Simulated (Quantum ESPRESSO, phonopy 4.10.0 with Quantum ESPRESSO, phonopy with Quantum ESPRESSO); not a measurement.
# WSe2, 2 layers: zone-centre modes from displaced atoms

Is this structure of WSe2, 2 layers stable at the zone centre?

Main program and level: Quantum ESPRESSO 7.5; DFT PBEsol+D3(BJ), plane waves, GBRV ultrasoft pseudopotentials (first level).

## 1. The structure

The cell holds 6 atoms: 2 W and 4 Se. Cell: a = 3.280 Å, b = 3.280 Å, c = 24.840 Å, α = 90.0°, β = 90.0°, γ = 120.0°. Vacuum lies along c.

## 2. The level's own cell, Quantum ESPRESSO PBEsol+D3(BJ)

A level has its own equilibrium cell, which is sought here; levels that aren't relaxed below take the first one's cell. Plane waves with GBRV ultrasoft potentials: the basis doesn't move with the atoms and converges with the cutoff.

Input file relax.py:

```python
import os
import numpy as np
from ase.io import read, write
from ase.calculators.espresso import Espresso, EspressoProfile
from ase.constraints import FixSymmetry
from ase.optimize import BFGS
from ase.filters import FrechetCellFilter

def calculator(label):
    return Espresso(profile=EspressoProfile(command='mpirun -n 4 pw.x -nk 4', pseudo_dir=os.path.abspath('pseudo')), directory=label,
                    pseudopotentials={'W': 'W.upf', 'Se': 'Se.upf'}, kpts=(9, 9, 1),
                    input_data=dict(ecutwfc=54.0, ecutrho=324.0, occupations='smearing', smearing='gaussian', degauss=0.002, conv_thr=1e-10,
                                    mixing_beta=0.7, electron_maxstep=200, tprnfor=True, tstress=True, disk_io='none', vdw_corr='dft-d3', dftd3_version=4))

atoms = read('POSCAR')
atoms.set_constraint(FixSymmetry(atoms, symprec=1e-3))
atoms.calc = calculator('relax')
opt = BFGS(FrechetCellFilter(atoms, mask=[1, 1, 0, 0, 0, 1]), trajectory='relax.traj')
if not opt.run(fmax=0.002, steps=80):
    raise RuntimeError('relaxation not converged')
print('cell', atoms.cell.cellpar().round(4), 'volume per atom', round(atoms.get_volume() / len(atoms), 4))
```

Input file POSCAR:

```
W  Se
 1.0000000000000000
     1.6399999999999999   -2.8405633244129582    0.0000000000000000
     1.6399999999999999    2.8405633244129582    0.0000000000000000
     0.0000000000000000    0.0000000000000000   24.8399999999999999
 W   Se 
   2   4
Direct
  0.3333333333333333  0.6666666666666666  0.3695652173913043
  0.6666666666666666  0.3333333333333333  0.6304347826086957
  0.6666666666666666  0.3333333333333333  0.4371980676328502
  0.6666666666666666  0.3333333333333333  0.3019323671497585
  0.3333333333333333  0.6666666666666666  0.6980676328502415
  0.3333333333333333  0.6666666666666666  0.5628019323671498
```

Command:

```console
python relax.py
```

The log of the run:

```text
[banners, grids, parts of the stress and lines that vanish by symmetry left out]
[clock times left out]
Step          Energy          fmax
BFGS:    0    -6690.143243        0.472268
BFGS:    1    -6690.150984        0.410429
BFGS:    2    -6690.168314        0.222525
BFGS:    3    -6690.170902        0.225184
[...]
BFGS:   13    -6690.196694        0.002478
BFGS:   14    -6690.196695        0.000479
cell [  3.2395   3.2395  24.84    90.      90.     120.    ] volume per atom 37.626
```

Elapsed: 13 min, on 4 MPI ranks of Arm Neoverse V2, shared host; 51 min of CPU time.

Step by step:

| step | energy less that of the first step (eV) | largest force (eV/Å) | volume (Å³) |
| --- | --- | --- | --- |
| 1 | 0.0000 | 0.2484 | 231.44 |
| 2 | -0.0077 | 0.1697 | 230.92 |
| 3 | -0.0251 | 0.2225 | 228.35 |
| 4 | -0.0277 | 0.2252 | 227.90 |
| 5 | -0.0388 | 0.1026 | 224.98 |
| 6 | -0.0392 | 0.0524 | 224.95 |
| 7 | -0.0396 | 0.0622 | 225.00 |
| 8 | -0.0401 | 0.0842 | 225.06 |
| 9 | -0.0415 | 0.1472 | 225.17 |
| 10 | -0.0442 | 0.2128 | 225.36 |
| 11 | -0.0484 | 0.2357 | 225.64 |
| 12 | -0.0517 | 0.1682 | 225.85 |
| 13 | -0.0534 | 0.0332 | 225.87 |
| 14 | -0.0535 | 0.0025 | 225.77 |
| 15 | -0.0535 | 0.0005 | 225.76 |

| cell as run | before | after | change |
| --- | --- | --- | --- |
| a (Å) | 3.280 | 3.240 | -1.2 % |
| b (Å) | 3.280 | 3.240 | -1.2 % |

The atoms that moved most (Å, along periodic axes as changes of fractional coordinates times the final cell, across vacuum about the mean position):

| atom | dx | dy | dz | length |
| --- | --- | --- | --- | --- |
| Se6 | 0.000 | 0.000 | -0.119 | 0.119 |
| Se3 | 0.000 | 0.000 | 0.119 | 0.119 |
| W2 | 0.000 | 0.000 | -0.116 | 0.116 |
| W1 | 0.000 | 0.000 | 0.116 | 0.116 |
| Se4 | 0.000 | 0.000 | 0.115 | 0.115 |
| Se5 | 0.000 | 0.000 | -0.115 | 0.115 |

Final coordinates:

```
CELL_PARAMETERS angstrom
1.61975 -2.80549 0.00000
1.61975 2.80549 0.00000
0.00000 0.00000 24.84000
ATOMIC_POSITIONS crystal
W 0.33333 0.66667 0.37425
W 0.66667 0.33333 0.62575
Se 0.66667 0.33333 0.44197
Se 0.66667 0.33333 0.30656
Se 0.33333 0.66667 0.69344
Se 0.33333 0.66667 0.55803
```

Worked out from the results:

```
area per atom : 1.515 Å²
```

The cutoff is raised for this step, since the stress converges more slowly than the forces and a low one would shrink the cell.

## 3. Forces on displaced atoms, Quantum ESPRESSO PBEsol+D3(BJ) (own cell)

At the zone centre all cells move alike, so single atoms of the unit cell are moved, by 0.02 Å along the few directions that symmetry leaves unlike.

Input file forces.py:

```python
import os
import numpy as np
from ase.io import read, write
from ase.calculators.espresso import Espresso, EspressoProfile
from glob import glob

def calculator(label):
    return Espresso(profile=EspressoProfile(command='mpirun -n 4 pw.x -nk 4', pseudo_dir=os.path.abspath('pseudo')), directory=label,
                    pseudopotentials={'W': 'W.upf', 'Se': 'Se.upf'}, kpts=(9, 9, 1),
                    input_data=dict(ecutwfc=40.0, ecutrho=240.0, occupations='smearing', smearing='gaussian', degauss=0.002, conv_thr=1e-10,
                                    mixing_beta=0.7, electron_maxstep=200, tprnfor=True, tstress=False, disk_io='none', vdw_corr='dft-d3', dftd3_version=4))

forces = []
for name in sorted(glob('POSCAR-*')):
    atoms = read(name, format='vasp')
    atoms.calc = calculator(name.replace('POSCAR', 'disp'))
    forces.append(atoms.get_forces())
    print(name, 'energy', round(atoms.get_potential_energy(), 6), 'eV  largest force', round(float(abs(forces[-1]).max()), 5), 'eV/A', flush=True)
np.save('forces.npy', np.array(forces))
```

Input file POSCAR:

```
W  Se
 1.0000000000000000
     1.6197511786320766   -2.8054913370103294    0.0000000000000000
     1.6197511786320766    2.8054913370103294    0.0000000000000000
     0.0000000000000000    0.0000000000000000   24.8399999999999963
 W   Se 
   2   4
Direct
  0.3333333333333332  0.6666666666666665  0.3742482000000000
  0.6666666666666665  0.3333333333333333  0.6257518000000000
  0.6666666666666665  0.3333333333333333  0.4419705000000000
  0.6666666666666665  0.3333333333333333  0.3065646000000000
  0.3333333333333332  0.6666666666666665  0.6934354000000000
  0.3333333333333332  0.6666666666666665  0.5580295000000000
```

Input file displace.py:

```python
import phonopy
from phonopy.interface.calculator import read_crystal_structure, write_supercells_with_displacements

cell, info = read_crystal_structure('POSCAR', interface_mode='vasp')
ph = phonopy.Phonopy(cell, supercell_matrix=[1, 1, 1], primitive_matrix='P')
ph.generate_displacements(distance=0.02, is_diagonal=False)
write_supercells_with_displacements('vasp', ph.supercell, ph.supercells_with_displacements)
ph.save('phonopy_disp.yaml')
print(len(ph.supercells_with_displacements), 'displaced supercells of', len(ph.supercell), 'atoms')
```

Command:

```console
python displace.py
python forces.py
```

The log of the run:

```text
[banners, grids, parts of the stress and lines that vanish by symmetry left out]
POSCAR-001 energy -6690.038328 eV  largest force 0.33853 eV/A
POSCAR-002 energy -6690.036124 eV  largest force 0.60961 eV/A
[...]
POSCAR-008 energy -6690.038679 eV  largest force 0.35087 eV/A
POSCAR-009 energy -6690.039039 eV  largest force 0.32208 eV/A
```

Run time: 7 min. Hardware: 4 MPI ranks.

The largest force components lie between 0.16 and 0.61 eV/Å. The forces are taken at 40 Ry, well under the cutoff of the relaxation, so they carry a larger basis error.

## 4. From forces to phonons, Quantum ESPRESSO PBEsol+D3(BJ) (own cell)

Forces over shifts give the constants, symmetry fills in the rest, and the drift of the forces is removed so that the acoustic modes vanish at Γ.

Input file phonons.py:

```python
import numpy as np
import phonopy

ph = phonopy.load('phonopy_disp.yaml', produce_fc=False, is_nac=False)
f = np.load('forces.npy')
ph.forces = f - f.mean(axis=1, keepdims=True)
ph.produce_force_constants()
ph.symmetrize_force_constants()
ph.run_qpoints([[0, 0, 0]])
print('THz', np.round(ph.qpoints.frequencies[0], 3))
ph.set_irreps([0, 0, 0], degeneracy_tolerance=0.05)
ph.show_irreps()
```

Command:

```console
python phonons.py
```

The log of the run:

```text
THz [-0.    -0.    -0.     0.676  0.676  1.109  5.25   5.25   5.299  5.299
  7.472  7.472  7.477  7.477  7.506  7.61   9.349  9.382]

-------------------------------
  Irreducible representations
-------------------------------
q-point: [0. 0. 0.]
Point group: -3m
Point group at q-point: -3m

Original rotation matrices:

     1         2         3         4         5         6
 --------  --------  --------  --------  --------  --------
  1  0  0  -1  0  0   0 -1  0   0  1  0  -1  1  0   1 -1  0
  0  1  0   0 -1  0   1 -1  0  -1  1  0  -1  0  0   1  0  0
  0  0  1   0  0 -1   0  0  1   0  0 -1   0  0  1   0  0 -1

     7         8         9        10        11        12
 --------  --------  --------  --------  --------  --------
  0  1  0   0 -1  0   1 -1  0  -1  1  0  -1  0  0   1  0  0
  1  0  0  -1  0  0   0 -1  0   0  1  0  -1  1  0   1 -1  0
  0  0 -1   0  0  1   0  0 -1   0  0  1   0  0 -1   0  0  1

Transformation matrix:

 1.000  0.000  0.000
 0.000  1.000  0.000
 0.000  0.000  1.000

Rotation matrices after transformation matrix:

     E         i        C3        S6        C3        S6
 --------  --------  --------  --------  --------  --------
  1  0  0  -1  0  0   0 -1  0   0  1  0  -1  1  0   1 -1  0
  0  1  0   0 -1  0   1 -1  0  -1  1  0  -1  0  0   1  0  0
  0  0  1   0  0 -1   0  0  1   0  0 -1   0  0  1   0  0 -1

    C2'       sgd       C2'       sgd       C2'       sgd
 --------  --------  --------  --------  --------  --------
  0  1  0   0 -1  0   1 -1  0  -1  1  0  -1  0  0   1  0  0
  1  0  0  -1  0  0   0 -1  0   0  1  0  -1  1  0   1 -1  0
  0  0 -1   0  0  1   0  0 -1   0  0  1   0  0 -1   0  0  1

Character table:

  1 (  -0.000): Not found. Try adjusting tolerance value in IRREPS.
    ( 3,   0.0) ( 3, 180.0) ( 0,   0.0) ( 0,   0.0) ( 0,   0.0) ( 0,   0.0)
    ( 1, 180.0) ( 1,   0.0) ( 1, 180.0) ( 1,   0.0) ( 1, 180.0) ( 1,   0.0)

  4 (   0.676): Eg
    ( 2,   0.0) ( 2,   0.0) ( 1, 180.0) ( 1, 180.0) ( 1, 180.0) ( 1, 180.0)
    ( 0,   0.0) ( 0,   0.0) ( 0,   0.0) ( 0,   0.0) ( 0,   0.0) ( 0,   0.0)

  6 (   1.109): A1g
    ( 1,   0.0) ( 1,   0.0) ( 1,   0.0) ( 1,   0.0) ( 1,   0.0) ( 1,   0.0)
    ( 1,   0.0) ( 1,   0.0) ( 1,   0.0) ( 1,   0.0) ( 1,   0.0) ( 1,   0.0)

  7 (   5.250): Not found. Try adjusting tolerance value in IRREPS.
    ( 4,   0.0) ( 0,   0.0) ( 2, 180.0) ( 0,   0.0) ( 2, 180.0) ( 0,   0.0)
    ( 0,   0.0) ( 0,   0.0) ( 0,   0.0) ( 0,   0.0) ( 0,   0.0) ( 0,   0.0)

 11 (   7.472): Not found. Try adjusting tolerance value in IRREPS.
    ( 5,   0.0) ( 1, 180.0) ( 1, 180.0) ( 1, 180.0) ( 1, 180.0) ( 1, 180.0)
    ( 1, 180.0) ( 1,   0.0) ( 1, 180.0) ( 1,   0.0) ( 1, 180.0) ( 1,   0.0)

 16 (   7.610): A1g
    ( 1,   0.0) ( 1,   0.0) ( 1,   0.0) ( 1,   0.0) ( 1,   0.0) ( 1,   0.0)
    ( 1,   0.0) ( 1,   0.0) ( 1,   0.0) ( 1,   0.0) ( 1,   0.0) ( 1,   0.0)

 17 (   9.349): Not found. Try adjusting tolerance value in IRREPS.
    ( 2,   0.0) ( 0,   0.0) ( 2,   0.0) ( 0,   0.0) ( 2,   0.0) ( 0,   0.0)
    ( 0,   0.0) ( 2,   0.0) ( 0,   0.0) ( 2,   0.0) ( 0,   0.0) ( 2,   0.0)
```

Numbers from this step:

```
highest optical zone-centre mode (no LO-TO term) : 312.9 cm⁻¹
lowest optical zone-centre mode                  : 22.55 cm⁻¹
```

No LO-TO term; unit eigenvectors of the mass-weighted matrix. Modes at Γ, with each element's share of the kinetic energy:

| mode | frequency (cm⁻¹) | W % | Se % |
| --- | --- | --- | --- |
| 1 | 0.0 | 54 | 46 |
| 2 | 0.0 | 54 | 46 |
| 3 | 0.0 | 54 | 46 |
| 4 | 22.6 | 54 | 46 |
| 5 | 22.6 | 54 | 46 |
| 6 | 37.0 | 55 | 45 |
| 7 | 175.1 | 0 | 100 |
| 8 | 175.1 | 0 | 100 |
| 9 | 176.8 | 0 | 100 |
| 10 | 176.8 | 0 | 100 |
| 11 | 249.2 | 46 | 54 |
| 12 | 249.2 | 46 | 54 |
| 13 | 249.4 | 46 | 54 |
| 14 | 249.4 | 46 | 54 |
| 15 | 250.4 | 0 | 100 |
| 16 | 253.8 | 0 | 100 |
| 17 | 311.9 | 46 | 54 |
| 18 | 312.9 | 45 | 55 |

Displacements in mode 5 (22.6 cm⁻¹), the largest set to 1:
```
W1   0.98  0.08  0.00
W2  -0.98 -0.08  0.00
Se3  0.95  0.07  0.00
Se4  1.00  0.08  0.00
Se5 -1.00 -0.08  0.00
Se6 -0.95 -0.07  0.00
```

Displacements in mode 14 (249.4 cm⁻¹), the largest set to 1:
```
W1   0.85 -0.02  0.00
W2   0.85 -0.02  0.00
Se3 -0.98  0.02  0.00
Se4 -1.00  0.02  0.00
Se5 -1.00  0.02  0.00
Se6 -0.98  0.02  0.00
```

The lowest optical mode at Γ lies at 23 cm⁻¹. The 3 lowest optical modes, in which whole layers slide or breathe, lie at 23 and 37 cm⁻¹.

## 5. Relaxing the cell, Quantum ESPRESSO PBEsol+D2

A level has its own equilibrium cell, which is sought here; levels that aren't relaxed below take the first one's cell. Plane waves with GBRV ultrasoft potentials: the basis doesn't move with the atoms and converges with the cutoff.

The potential files stay those of the level before.

This step: DFT PBEsol+D2, plane waves, GBRV ultrasoft pseudopotentials (Quantum ESPRESSO 7.5).

Changes to relax.py since step 2:

```diff
@@ -12,3 +12,3 @@
                     input_data=dict(ecutwfc=54.0, ecutrho=324.0, occupations='smearing', smearing='gaussian', degauss=0.002, conv_thr=1e-10,
-                                    mixing_beta=0.7, electron_maxstep=200, tprnfor=True, tstress=True, disk_io='none', vdw_corr='dft-d3', dftd3_version=4))
+                                    mixing_beta=0.7, electron_maxstep=200, tprnfor=True, tstress=True, disk_io='none', vdw_corr='grimme-d2'))
```

POSCAR is that of step 3.

Command:

```console
python relax.py
```

The log of the run:

```text
[banners, grids, parts of the stress and lines that vanish by symmetry left out]
[clock times left out]
Step          Energy          fmax
BFGS:    0    -6690.638499        0.244555
BFGS:    1    -6690.640580        0.231559
BFGS:    2    -6690.653664        0.210337
BFGS:    3    -6690.655928        0.144511
[...]
BFGS:   13    -6690.657073        0.008180
BFGS:   14    -6690.657074        0.001421
cell [  3.2745   3.2745  24.84    90.      90.     120.    ] volume per atom 38.4442
```

Elapsed: 13 min, on 4 MPI ranks.

Step by step:

| step | energy less that of the first step (eV) | largest force (eV/Å) | volume (Å³) |
| --- | --- | --- | --- |
| 1 | 0.0000 | 0.1040 | 225.76 |
| 2 | -0.0021 | 0.0781 | 226.02 |
| 3 | -0.0152 | 0.2103 | 229.13 |
| 4 | -0.0174 | 0.1445 | 230.06 |
| 5 | -0.0184 | 0.0244 | 230.64 |
| 6 | -0.0185 | 0.0102 | 230.61 |
| 7 | -0.0185 | 0.0068 | 230.59 |
| 8 | -0.0185 | 0.0082 | 230.58 |
| 9 | -0.0185 | 0.0071 | 230.59 |
| 10 | -0.0185 | 0.0115 | 230.61 |
| 11 | -0.0185 | 0.0164 | 230.64 |
| 12 | -0.0185 | 0.0184 | 230.68 |
| 13 | -0.0186 | 0.0158 | 230.72 |
| 14 | -0.0186 | 0.0082 | 230.70 |
| 15 | -0.0186 | 0.0014 | 230.67 |

| cell as run | before | after | change |
| --- | --- | --- | --- |
| a (Å) | 3.240 | 3.275 | +1.1 % |
| b (Å) | 3.240 | 3.275 | +1.1 % |

The atoms that moved most (Å, along periodic axes as changes of fractional coordinates times the final cell, across vacuum about the mean position):

| atom | dx | dy | dz | length |
| --- | --- | --- | --- | --- |
| Se5 | 0.000 | 0.000 | -0.023 | 0.023 |
| Se4 | 0.000 | 0.000 | 0.023 | 0.023 |
| Se6 | 0.000 | 0.000 | 0.010 | 0.010 |
| Se3 | 0.000 | 0.000 | -0.010 | 0.010 |
| W1 | 0.000 | 0.000 | 0.009 | 0.009 |
| W2 | 0.000 | 0.000 | -0.009 | 0.009 |

The relaxed structure:

```xyz
6
Lattice="1.6373 -2.8358 0.0000 1.6373 2.8358 0.0000 0.0000 0.0000 24.8400" Properties=species:S:1:pos:R:3
W     1.6373    0.9453    9.3051
W     1.6373   -0.9453   15.5349
Se    1.6373   -0.9453   10.9686
Se    1.6373   -0.9453    7.6384
Se    1.6373    0.9453   17.2016
Se    1.6373    0.9453   13.8714
```

Numbers from this step:

* area per atom: 1.548 Å²

The cutoff is raised for this step, since the stress converges more slowly than the forces and a low one would shrink the cell.

## 6. Forces on displaced atoms, Quantum ESPRESSO PBEsol+D2 (own cell)

Changes to forces.py since step 3:

```diff
@@ -10,3 +10,3 @@
                     input_data=dict(ecutwfc=40.0, ecutrho=240.0, occupations='smearing', smearing='gaussian', degauss=0.002, conv_thr=1e-10,
-                                    mixing_beta=0.7, electron_maxstep=200, tprnfor=True, tstress=False, disk_io='none', vdw_corr='dft-d3', dftd3_version=4))
+                                    mixing_beta=0.7, electron_maxstep=200, tprnfor=True, tstress=False, disk_io='none', vdw_corr='grimme-d2'))
```

Input file POSCAR:

```
W  Se
 1.0000000000000000
     1.6372678244806567   -2.8358310575982597    0.0000000000000000
     1.6372678244806567    2.8358310575982597    0.0000000000000000
     0.0000000000000000    0.0000000000000000   24.8399999999999963
 W   Se 
   2   4
Direct
  0.3333333333333334  0.6666666666666667  0.3746034000000000
  0.6666666666666667  0.3333333333333334  0.6253966000000000
  0.6666666666666667  0.3333333333333334  0.4415717000000000
  0.6666666666666667  0.3333333333333334  0.3075044000000000
  0.3333333333333334  0.6666666666666667  0.6924956000000000
  0.3333333333333334  0.6666666666666667  0.5584283000000000
```

displace.py is that of step 3.

Command:

```console
python displace.py
python forces.py
```

The log of the run:

```text
[banners, grids, parts of the stress and lines that vanish by symmetry left out]
POSCAR-001 energy -6690.499044 eV  largest force 0.33206 eV/A
POSCAR-002 energy -6690.496837 eV  largest force 0.60076 eV/A
[...]
POSCAR-008 energy -6690.499396 eV  largest force 0.34428 eV/A
POSCAR-009 energy -6690.499705 eV  largest force 0.31866 eV/A
```

It took 7.1 min on 4 MPI ranks; 28 min of CPU time.

The largest force components lie between 0.16 and 0.60 eV/Å. The forces are taken at 40 Ry, well under the cutoff of the relaxation, so they carry a larger basis error.

(Part 1 of 2 ends here.)

[Host names and launcher messages were left out of these logs when they were recorded.]

[Logs are printed without paths, hosts, clocks, repeated set-up lines and the standing remarks that a program may print on its own settings, such as how far it seeks lower states.]

[Hosts, paths, dates, database ids (printed as entryN), source tags and the programs' standing remarks are cut or masked in the printed files.]
